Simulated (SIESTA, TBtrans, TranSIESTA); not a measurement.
# 5 atomic layers of CdS(001), S-terminated, between Ag(100) leads: electron transport, part 4 of 4

Which level of theory is enough for the transmission of 5 atomic layers of CdS(001), S-terminated, between Ag(100) leads? The current runs along the third cell vector; the first and last atoms are layers of the leads.

SIESTA 5.4.2, TranSIESTA 5.4.2 and TBtrans 5.4.2; PBE, numerical atomic orbitals (DZP), PseudoDojo norm-conserving files converted to PSML; other levels are named step by step (the session's first sound run).

So far, conductance (G₀): step 4 (transmission at zero bias, case PBE, DZP) 0.0529; step 6 (case basis TZP) 0.0571; step 8 (case energy shift 0.02 Ry) 0.0513.

## Step 9: Self-consistent junction, 0 V, case basis SZP

This step: PBE, numerical atomic orbitals (SZP), PseudoDojo norm-conserving files converted to PSML; open system by non-equilibrium Green functions (TranSIESTA 5.4.2).

Changed here: basis SZP. A smaller basis is cheaper as a rule and a larger one more complete; the conductance shows what that is worth. The electrode was run again at this level first.

File DEV.fdf:

```
SystemLabel DEV
NumberOfAtoms 31
NumberOfSpecies 3
%block ChemicalSpeciesLabel
  1 47 Ag
  2 16 S
  3 48 Cd
%endblock ChemicalSpeciesLabel
LatticeConstant 1.0 Ang
%block LatticeVectors
  4.150000 0.000000 0.000000
  0.000000 4.150000 0.000000
  0.000000 0.000000 33.970360
%endblock LatticeVectors
AtomicCoordinatesFormat Ang
%block AtomicCoordinatesAndAtomicSpecies
  0.000000 0.000000 1.037500 1
  2.075000 2.075000 1.037500 1
  2.075000 0.000000 3.112500 1
  0.000000 2.075000 3.112500 1
  0.000000 0.000000 5.187500 1
  2.075000 2.075000 5.187500 1
  2.075000 0.000000 7.262500 1
  0.000000 2.075000 7.262500 1
  0.000000 0.000000 9.337500 1
  2.075000 2.075000 9.337500 1
  2.075000 0.000000 11.412500 1
  0.000000 2.075000 11.412500 1
  0.000000 0.000000 12.945724 2
  2.075000 0.000000 14.446702 3
  2.075000 2.075000 15.947680 2
  0.000000 2.075000 17.448658 3
  0.000000 0.000000 18.949636 2
  2.075000 0.000000 20.482860 1
  0.000000 2.075000 20.482860 1
  0.000000 0.000000 22.557860 1
  2.075000 2.075000 22.557860 1
  2.075000 0.000000 24.632860 1
  0.000000 2.075000 24.632860 1
  0.000000 0.000000 26.707860 1
  2.075000 2.075000 26.707860 1
  2.075000 0.000000 28.782860 1
  0.000000 2.075000 28.782860 1
  0.000000 0.000000 30.857860 1
  2.075000 2.075000 30.857860 1
  2.075000 0.000000 32.932860 1
  0.000000 2.075000 32.932860 1
%endblock AtomicCoordinatesAndAtomicSpecies
XC.Functional GGA
XC.Authors PBE
PAO.BasisSize SZP
PAO.EnergyShift 0.01 Ry
PAO.SplitNorm 0.15
Mesh.Cutoff 300 Ry
ElectronicTemperature 300 K
Spin non-polarized
MaxSCFIterations 200
SCF.MustConverge true
SCF.DM.Tolerance 0.002
SCF.H.Tolerance 0.03 eV
TS.SCF.DM.Tolerance 0.0001
TS.SCF.H.Tolerance 2.205e-04 Ry
SCF.Mixer.Method Pulay
SCF.Mixer.Weight 0.05
SCF.Mixer.History 10
WriteMullikenPop 1
%block kgrid.MonkhorstPack
  6 0 0 0.0
  0 6 0 0.0
  0 0 2 0.0
%endblock kgrid.MonkhorstPack
%block TS.Elecs
  Left
  Right
%endblock TS.Elecs
%block TS.Elec.Left
  HS ELEC.TSHS
  DM-init bulk
  chemical-potential Left
  semi-inf-direction -A3
  electrode-position 1
  bulk true
  Eta 0.0001 eV
  Out-of-core true
  tbt.Out-of-core false
%endblock TS.Elec.Left
%block TS.Elec.Right
  HS ELEC.TSHS
  DM-init bulk
  chemical-potential Right
  semi-inf-direction +A3
  electrode-position end -1
  bulk true
  Eta 0.0001 eV
  Out-of-core true
  tbt.Out-of-core false
%endblock TS.Elec.Right
%block TS.ChemPots
  Left
  Right
%endblock TS.ChemPots
%block TS.ChemPot.Left
  mu V/2
  contour.eq
    begin
      C-Left
      T-Left
    end
%endblock TS.ChemPot.Left
%block TS.Contour.C-Left
  part circle
  from -130.0 eV + V/2 to -10 kT + V/2
  points 40
  method g-legendre
%endblock TS.Contour.C-Left
%block TS.Contour.T-Left
  part tail
  from prev to inf
  points 10
  method g-fermi
%endblock TS.Contour.T-Left
%block TS.ChemPot.Right
  mu -V/2
  contour.eq
    begin
      C-Right
      T-Right
    end
%endblock TS.ChemPot.Right
%block TS.Contour.C-Right
  part circle
  from -130.0 eV - V/2 to -10 kT - V/2
  points 40
  method g-legendre
%endblock TS.Contour.C-Right
%block TS.Contour.T-Right
  part tail
  from prev to inf
  points 10
  method g-fermi
%endblock TS.Contour.T-Right
TS.Elecs.Neglect.Principal true
TS.Contours.Eq.Pole 2.5 eV
%block TS.Contours.nEq
  neq
%endblock TS.Contours.nEq
%block TS.Contour.nEq.neq
  part line
  from -|V|/2 - 5 kT to |V|/2 + 5 kT
  delta 0.02 eV
  method mid-rule
%endblock TS.Contour.nEq.neq
Diag.ParallelOverK true
SaveElectrostaticPotential true
DM.UseSaveDM true
SolutionMethod transiesta
TS.Voltage 0 eV
TS.SCF.dQ.Converge false
TS.Contours.nEq.Eta 0.005 eV
```

Launch:

```console
$ OMP_NUM_THREADS=1 mpirun -n 4 siesta DEV.fdf > szp.scf0.out
```

Log:

```text
[...]
initatomlists: Number of atoms, orbitals, and projectors:     31   391   558
siesta: k-grid: Number of k-points = 46
ts: Voltage                                         =    0.0000 Volts
Attempting to read DM, EDM from TSDE file... Failed...
Attempting to read DM from file... Failed...
InitMesh: MESH = 48 x 48 x 360 = 829440
[...]
iscf     Eharris(eV)        E_KS(eV)     FreeEng(eV)     dDmax    Ef(eV) dHmax(eV)
[...]
ts-scf:    8  -142214.636530  -142214.621206  -142214.621206  0.000790 -2.855848  0.016306
[...]
ts-scf:   10  -142214.621848  -142214.635263  -142214.635263  0.000067 -2.855848  0.003278
ts-q:   246.974   150.973     1.029   150.973     1.026  0.207E-02
ts-scf:   11  -142214.629317  -142214.632302  -142214.632302  0.000093 -2.855848  0.002182
[...]
SCF Convergence by DM+H criterion
max |DM_out - DM_in|         :     0.0000925729
max |H_out - H_in|      (eV) :     0.0021818333
     Q(TS) - Q(dev)          :     0.0020710019
SCF cycle converged after 11 iterations
Total charge                  [Q]  :    552.00207
Excess charge                [dQ]  :  2.07100E-03
siesta:         Total = -120079.028258
siesta:         Fermi =      -2.855848
Job completed
```

Wall time 2.4 min (4 MPI ranks of Arm Neoverse V1, shared host); peak memory 1.1 GiB.

The open region is not held to a fixed charge; it ends 0.0021 electron over neutrality, which is small. The largest force on an atom between the electrode layers and over 3 Å from them is 1.1 eV/Å, so this geometry lies well off its minimum at this level.

## Step 10: T(E) at 0 V, case basis SZP

This step: PBE, numerical atomic orbitals (SZP), PseudoDojo norm-conserving files converted to PSML; open system by non-equilibrium Green functions (TBtrans 5.4.2).

File TBT.fdf:

```
TS.Voltage 0 eV
%block TBT.k
  12 0 0 0.0
  0 12 0 0.0
  0 0 1 0.0
%endblock TBT.k
%block TBT.Contour.line
  from -1.02 eV to 1.02 eV
  delta 0.04 eV
  method mid-rule
%endblock TBT.Contour.line
TBT.T.Bulk true
TBT.DOS.Gf true
TBT.T.Eig 0
TBT.Elecs.Eta 0.0001 eV
%include DEV.fdf
```

Launch:

```console
$ OMP_NUM_THREADS=1 mpirun -n 4 tbtrans TBT.fdf > szp.tbt0.out
```

Log:

```text
[set-up: chosen lines alone; mixer, timer, moment and ruler lines and repeats of a warning are left out throughout]
                           *  WELCOME TO TBtrans  *
reinit: Reading from file TBT.fdf
reinit: System Label: DEV
tbt: Number of transport k-points = 74
tbt: Electronic temperature (reference)             =  300.0000 K
tbt: No applied bias
tbt:           >> Electrodes <<
tbt: >> Left
tbt:   Chemical shift                               =    0.000000 eV
tbt:   Electronic temperature                       =  300.000000 K
[...]
tbt:   Electronic temperature                       =  300.000000 K
tbt:   Electrode self-energy imaginary Eta          =  0.1000E-03 eV
ts:              >> TBtrans contour <<
 Left principal cell is perfect!
 Right principal cell is perfect!
Region (15): [A]-device
  [ 9 -- 23 ]
  [ 1 -- 8 ]
  [ 9 -- 14 ]
  [ 24 -- 31 ]
  [ 17 -- 23 ]
Region (3): [TRI] device region
tbt: [memory] sum of electrode and sparse: 6.690 MB
tbt: Estimated file size of DEV.TBT.nc: 5.680 MB
[...]
Currents (ensure entire Fermi function window):
Left -> Right, V [V] / I [A]:  0.00000     V /  0.00000     A
Left -> Right, V [V] / P [W]:  0.00000     V /  0.00000     W
```

Run time: 2.1 min. Hardware: 4 MPI ranks; peak memory 0.2 GiB.

One spin. Table of transmission by energy, zero at the Fermi level:

```csv
energy (eV),transmission
-1.000,0.0570
-0.920,0.0521
-0.880,0.0500
-0.800,0.0466
-0.720,0.0445
-0.640,0.0425
-0.600,0.0417
-0.520,0.0406
-0.440,0.0398
-0.360,0.0395
-0.320,0.0396
-0.240,0.0399
-0.160,0.0393
-0.120,0.0396
-0.040,0.0406
0.000,0.0412
0.040,0.0419
0.120,0.0437
0.160,0.0448
0.240,0.0489
0.320,0.0589
0.360,0.0656
0.400,0.0784
0.440,0.0621
0.520,0.0693
0.600,0.0776
0.640,0.0822
0.720,0.0926
0.800,0.105
0.880,0.120
0.920,0.128
1.000,0.147
```

The conductance is 0.0413 G0, 22 % under that of the case PBE, DZP. The thermopower is negative, since T(E) rises through the Fermi level. By hand: Mott's formula S = −(π²k²T/3e) d ln T/dE has the factor 7.33 µV/K × eV at 300 K; T(−0.05 eV) = 0.04044 and T(+0.05 eV) = 0.04211 give a slope of 0.406 per eV and S ≈ -2.97 µV/K, against -3.00 from the full integral. Per area that is a resistance of 0.0539 Ω µm².

## Step 11: Self-consistent junction, 0 V, case two zetas on s and p semicore shells

This step: PBE, numerical atomic orbitals (DZP), PseudoDojo norm-conserving files converted to PSML; open system by non-equilibrium Green functions (TranSIESTA 5.4.2).

Changed here: two zetas on s and p semicore shells. A second zeta on the semicore shells lowers the energy and can shift d bands. The electrode was run again at this level first.

Changes to DEV.fdf since step 9:

```diff
@@ -50,3 +50,3 @@
 XC.Authors PBE
-PAO.BasisSize SZP
+PAO.BasisSize DZP
 PAO.EnergyShift 0.01 Ry
@@ -66,2 +66,22 @@
 WriteMullikenPop 1
+%block PAO.Basis
+Ag 4
+  n=4 0 2
+    0.0 0.0
+  n=5 0 2 P 1
+    0.0 0.0
+  n=4 1 2
+    0.0 0.0
+  n=4 2 2
+    0.0 0.0
+Cd 4
+  n=4 0 2
+    0.0 0.0
+  n=5 0 2 P 1
+    0.0 0.0
+  n=4 1 2
+    0.0 0.0
+  n=4 2 2
+    0.0 0.0
+%endblock PAO.Basis
 %block kgrid.MonkhorstPack
```

Launch:

```console
$ OMP_NUM_THREADS=1 mpirun -n 4 siesta DEV.fdf > semicore.scf0.out
```

Log:

```text
[...]
initatomlists: Number of atoms, orbitals, and projectors:     31   683   558
siesta: k-grid: Number of k-points = 46
ts: Voltage                                         =    0.0000 Volts
Attempting to read DM, EDM from TSDE file... Failed...
Attempting to read DM from file... Failed...
InitMesh: MESH = 48 x 48 x 360 = 829440
[...]
iscf     Eharris(eV)        E_KS(eV)     FreeEng(eV)     dDmax    Ef(eV) dHmax(eV)
[...]
ts-scf:   15  -142362.328408  -142362.274236  -142362.274236  0.000623 -2.716740  0.031589
[...]
ts-scf:   17  -142362.288537  -142362.282523  -142362.282523  0.000061 -2.716740  0.005971
ts-q:   247.724   151.707     0.273   151.707     0.300  0.379E-02
ts-scf:   18  -142362.279455  -142362.281027  -142362.281027  0.000033 -2.716740  0.002069
[...]
SCF Convergence by DM+H criterion
max |DM_out - DM_in|         :     0.0000326453
max |H_out - H_in|      (eV) :     0.0020685193
     Q(TS) - Q(dev)          :     0.0037897373
SCF cycle converged after 18 iterations
Total charge                  [Q]  :    552.00379
Excess charge                [dQ]  :  3.78974E-03
siesta:         Total = -120091.435357
siesta:         Fermi =      -2.716740
Job completed
```

Elapsed: 11 min, on 4 MPI ranks; peak memory 1.4 GiB.

The open region is not held to a fixed charge; it ends 0.0038 electron over neutrality, which is small.

## Step 12: T(E) at 0 V, case two zetas on s and p semicore shells

This step: PBE, numerical atomic orbitals (DZP), PseudoDojo norm-conserving files converted to PSML; open system by non-equilibrium Green functions (TBtrans 5.4.2).

TBT.fdf is that of step 10.

Launch:

```console
$ OMP_NUM_THREADS=1 mpirun -n 4 tbtrans TBT.fdf > semicore.tbt0.out
```

Log:

```text
[set-up: chosen lines alone; mixer, timer, moment and ruler lines and repeats of a warning are left out throughout]
                           *  WELCOME TO TBtrans  *
reinit: Reading from file TBT.fdf
reinit: System Label: DEV
tbt: Number of transport k-points = 74
tbt: Electronic temperature (reference)             =  300.0000 K
tbt: No applied bias
tbt:           >> Electrodes <<
tbt: >> Left
tbt:   Chemical shift                               =    0.000000 eV
tbt:   Electronic temperature                       =  300.000000 K
[...]
tbt:   Electronic temperature                       =  300.000000 K
tbt:   Electrode self-energy imaginary Eta          =  0.1000E-03 eV
ts:              >> TBtrans contour <<
 Left principal cell is perfect!
 Right principal cell is perfect!
Region (15): [A]-device
  [ 9 -- 23 ]
  [ 1 -- 8 ]
  [ 9 -- 14 ]
  [ 24 -- 31 ]
  [ 17 -- 23 ]
Region (3): [TRI] device region
tbt: [memory] sum of electrode and sparse: 12.504 MB
tbt: Estimated file size of DEV.TBT.nc: 9.886 MB
[...]
Currents (ensure entire Fermi function window):
Left -> Right, V [V] / I [A]:  0.00000     V /  0.00000     A
Left -> Right, V [V] / P [W]:  0.00000     V /  0.00000     W
```

Wall time 11 min (4 MPI ranks); peak memory 0.24 GiB.

One spin. The transmission by energy, zero at the Fermi level:

energy (eV), transmission and a bar from the least value:
```
   -1.000      0.070 ####
   -0.960      0.066 ###
   -0.880      0.060 ##
   -0.840      0.058 ##
   -0.800      0.057 #
   -0.720      0.054 #
   -0.680      0.053 #
   -0.640      0.052 #
   -0.560      0.050 
   -0.520      0.049 
   -0.440      0.049 
   -0.400      0.049 
   -0.360      0.049 
   -0.280      0.049 
   -0.240      0.049 
   -0.200      0.049 
   -0.120      0.051 
   -0.080      0.052 #
   -0.040      0.053 #
    0.000      0.054 #
    0.040      0.055 #
    0.080      0.057 ##
    0.120      0.059 ##
    0.200      0.065 ###
    0.240      0.068 ####
    0.280      0.072 ####
    0.360      0.096 #########
    0.400      0.093 ########
    0.440      0.090 ########
    0.520      0.101 ##########
    0.560      0.107 ###########
    0.640      0.121 #############
    0.680      0.129 ###############
    0.720      0.137 ################
    0.800      0.156 ####################
    0.840      0.166 ######################
    0.880      0.177 ########################
    0.960      0.199 ############################
    1.000      0.211 ##############################
```

The conductance is 0.0540 G0, 1.9 % over that of the case PBE, DZP. The thermopower is negative, since T(E) rises through the Fermi level. By hand: Mott's formula S = −(π²k²T/3e) d ln T/dE has the factor 7.33 µV/K × eV at 300 K; T(−0.05 eV) = 0.05239 and T(+0.05 eV) = 0.05557 give a slope of 0.589 per eV and S ≈ -4.32 µV/K, against -4.43 from the full integral. Per area that is a resistance of 0.0412 Ω µm².

## Step 13: Levels compared

This step: transmission of one junction over levels of basis, functional and code, with cost (SIESTA post-processed).

The levels are set side by side. They share one geometry, unless a row names other leads, so they differ by the settings that each row names.

Times from shared hosts. Ladder, by row:

```
                               level  program  T at E_F, sum over listed spins  conductance (G0)  r.m.s. of T(E) from the first row  core-minutes, all zero-bias steps
                            PBE, DZP  TBtrans                          0.05281           0.05295                                  0                              54.06
                           basis TZP  TBtrans                          0.05691           0.05707                           0.009688                              114.1
                energy shift 0.02 Ry  TBtrans                          0.05114            0.0513                           0.006705                              51.42
                           basis SZP  TBtrans                          0.04118           0.04127                             0.0261                              18.54
two zetas on s and p semicore shells  TBtrans                          0.05382           0.05396                           0.002957                              88.91
```

1e-10 stands for smaller values and for energies where a level's lead has no channel. The transmission by energy, zero at the Fermi level:

| energy (eV) | PBE, DZP | basis TZP | energy shift 0.02 Ry | basis SZP | two zetas on s and p semicore shells |
| --- | --- | --- | --- | --- | --- |
| -1.000 | 0.0664 | 0.0680 | 0.0635 | 0.0570 | 0.0696 |
| -0.920 | 0.0606 | 0.0622 | 0.0574 | 0.0521 | 0.0629 |
| -0.800 | 0.0547 | 0.0564 | 0.0514 | 0.0466 | 0.0565 |
| -0.720 | 0.0522 | 0.0539 | 0.0489 | 0.0445 | 0.0537 |
| -0.600 | 0.0494 | 0.0513 | 0.0462 | 0.0417 | 0.0506 |
| -0.520 | 0.0483 | 0.0503 | 0.0451 | 0.0406 | 0.0494 |
| -0.400 | 0.0477 | 0.0499 | 0.0446 | 0.0396 | 0.0487 |
| -0.320 | 0.0478 | 0.0503 | 0.0447 | 0.0396 | 0.0484 |
| -0.200 | 0.0485 | 0.0515 | 0.0461 | 0.0391 | 0.0494 |
| -0.120 | 0.0498 | 0.0532 | 0.0477 | 0.0396 | 0.0508 |
| 0.000 | 0.0528 | 0.0569 | 0.0511 | 0.0412 | 0.0538 |
| 0.120 | 0.0574 | 0.0625 | 0.0564 | 0.0437 | 0.0585 |
| 0.200 | 0.0632 | 0.0694 | 0.0633 | 0.0462 | 0.0648 |
| 0.320 | 0.0800 | 0.0862 | 0.0794 | 0.0589 | 0.0825 |
| 0.400 | 0.108 | 0.119 | 0.0855 | 0.0784 | 0.0927 |
| 0.480 | 0.0931 | 0.104 | 0.0972 | 0.0657 | 0.0952 |
| 0.600 | 0.112 | 0.126 | 0.118 | 0.0776 | 0.114 |
| 0.720 | 0.135 | 0.151 | 0.144 | 0.0926 | 0.137 |
| 0.800 | 0.153 | 0.172 | 0.165 | 0.105 | 0.156 |
| 0.880 | 0.174 | 0.194 | 0.187 | 0.120 | 0.177 |
| 1.000 | 0.207 | 0.228 | 0.222 | 0.147 | 0.211 |

## Step 14: The electrode run with other settings

This step: PBE, numerical atomic orbitals (6-31G), PseudoDojo norm-conserving files converted to PSML; periodic bulk run (SIESTA 5.4.2).

System of this step: principal layer of the lead. The cell holds 8 atoms: 8 Ag. Its edges and angles: a = 4.150 Å, b = 4.150 Å, c = 8.300 Å, α = 90.0°, β = 90.0°, γ = 90.0°. The structure's axis is c.

File ELEC.fdf:

```
SystemLabel ELEC
NumberOfAtoms 8
NumberOfSpecies 3
%block ChemicalSpeciesLabel
  1 47 Ag
  2 16 S
  3 48 Cd
%endblock ChemicalSpeciesLabel
LatticeConstant 1.0 Ang
%block LatticeVectors
  4.150000 0.000000 0.000000
  0.000000 4.150000 0.000000
  0.000000 0.000000 8.300000
%endblock LatticeVectors
AtomicCoordinatesFormat Ang
%block AtomicCoordinatesAndAtomicSpecies
  0.000000 0.000000 1.037500 1
  2.075000 2.075000 1.037500 1
  2.075000 0.000000 3.112500 1
  0.000000 2.075000 3.112500 1
  0.000000 0.000000 5.187500 1
  2.075000 2.075000 5.187500 1
  2.075000 0.000000 7.262500 1
  0.000000 2.075000 7.262500 1
%endblock AtomicCoordinatesAndAtomicSpecies
XC.Functional GGA
XC.Authors PBE
PAO.BasisSize 6-31G
PAO.EnergyShift 0.01 Ry
PAO.SplitNorm 0.15
Mesh.Cutoff 300 Ry
ElectronicTemperature 300 K
Spin non-polarized
MaxSCFIterations 100
SCF.MustConverge true
SCF.DM.Tolerance 0.0001
SCF.H.Tolerance 0.001 eV
SCF.Mixer.Method Pulay
SCF.Mixer.Weight 0.05
SCF.Mixer.History 10
WriteMullikenPop 1
%block kgrid.MonkhorstPack
  6 0 0 0.0
  0 6 0 0.0
  0 0 12 0.0
%endblock kgrid.MonkhorstPack
Diag.ParallelOverK true
TS.HS.Save true
TS.DE.Save true
```

Launch:

```console
$ OMP_NUM_THREADS=1 mpirun -n 4 siesta ELEC.fdf > dzp.v0.lead.out
```

Log:

```text
[citations, the echo of the input, basis dumps, timers and the abort block are left out]
Parallelisations: MPI
NetCDF support
NetCDF-4 support
Lua support
DFT-D3 support

Runtime information:

                           ***********************
                           *  WELCOME TO SIESTA  *
                           ***********************

 NOTE: Siesta V5 introduces some new defaults for basis-set generation
 NOTE: which might lead to slightly different numerical results.
 NOTE: Please see the manual for full details and compatibility measures.

reinit: Reading from file ELEC.fdf

reinit: -----------------------------------------------------------------------
reinit: System Name:
reinit: -----------------------------------------------------------------------
reinit: System Label: ELEC
reinit: -----------------------------------------------------------------------

initatom: Reading input for the pseudopotentials and atomic orbitals ----------
Species number:   1 Atomic number:   47 Label: Ag
Species number:   2 Atomic number:   16 Label: S
Species number:   3 Atomic number:   48 Label: Cd

size_name: Incorrect basis-size option specified, active options are:
  SZ or MINIMAL
  SZP, SZSP, SZ1P, SZP1
  DZ
  DZP, DZSP, DZP1, DZ1P or STANDARD
  DZDP, DZP2, DZ2P
  TZ
  TZP, TZSP, TZP1, TZ1P
  TZDP, TZP2, TZ2P
  TZTP, TZP3, TZ3P

stopping program
stopping program
Stopping Program from Node:    0
Stopping Program from Node:    0
```

The job ended after 0.53 s (4 MPI ranks; peak memory 0.21 GiB).

The program refused the input before any cycle.

The fault put into the input: an unknown basis size (basis = "6-31G").

The program knows SZ, DZ, TZ and their polarised forms alone.

## Step 15: Outcome

```yaml
conductance_pbe_dzp: 0.0529 G₀
conductance_basis_tzp: 0.0571 G₀
conductance_energy_shift_0p02_ry: 0.0513 G₀
conductance_basis_szp: 0.0413 G₀
conductance_two_zetas_on_s_and_p_semicore_shells: 0.0540 G₀
```

The conductance is 0.0529 G0 by PBE, DZP and spans 0.0413 (basis SZP) to 0.0571 G0 (basis TZP) over the 5 levels of the ladder counted here; side tests aren't counted. So the choice matters moderately. In the case PBE, DZP the junction passes 2.9 % of what the lead's channels allow. Among rungs that give a conductance the cost spans 19 to 114 core-minutes on shared hosts, where costs within about 30 % count as alike and the number of cycles enters too; among the ladder's rungs the cheapest within 10 % of the conductance by PBE, DZP is energy shift 0.02 Ry or PBE, DZP, a match at the Fermi level that need not hold over the whole curve. The geometry stands as built, unrelaxed; at zero bias the first case bears forces up to 0.83 eV/Å on atoms away from the electrode layers. The transverse mesh and the energy step were not refined, so the conductance is not shown to be converged. TranSIESTA warns that the electrodes have fewer than the 20 k-points along the current that it recommends. The barrier is strained to the lead's lattice, with one termination and registry; semilocal functionals give it too small a gap. Of the session's 17 records, 4 are not shown: repeated electrode runs and relaxations, cycles of the same form as earlier ones, some side tests of settings, or summaries that rest on unsound runs.

[Logs are printed without paths, hosts, clocks, repeated set-up lines and the standing remarks that a program may print on its own settings, such as how far it seeks lower states.]

[Hosts, paths, dates, database ids (printed as entryN), source tags and the programs' standing remarks are cut or masked in the printed files.]

[The hand estimate by Mott's formula is printed only where it lies within 25 % of the full integral.]
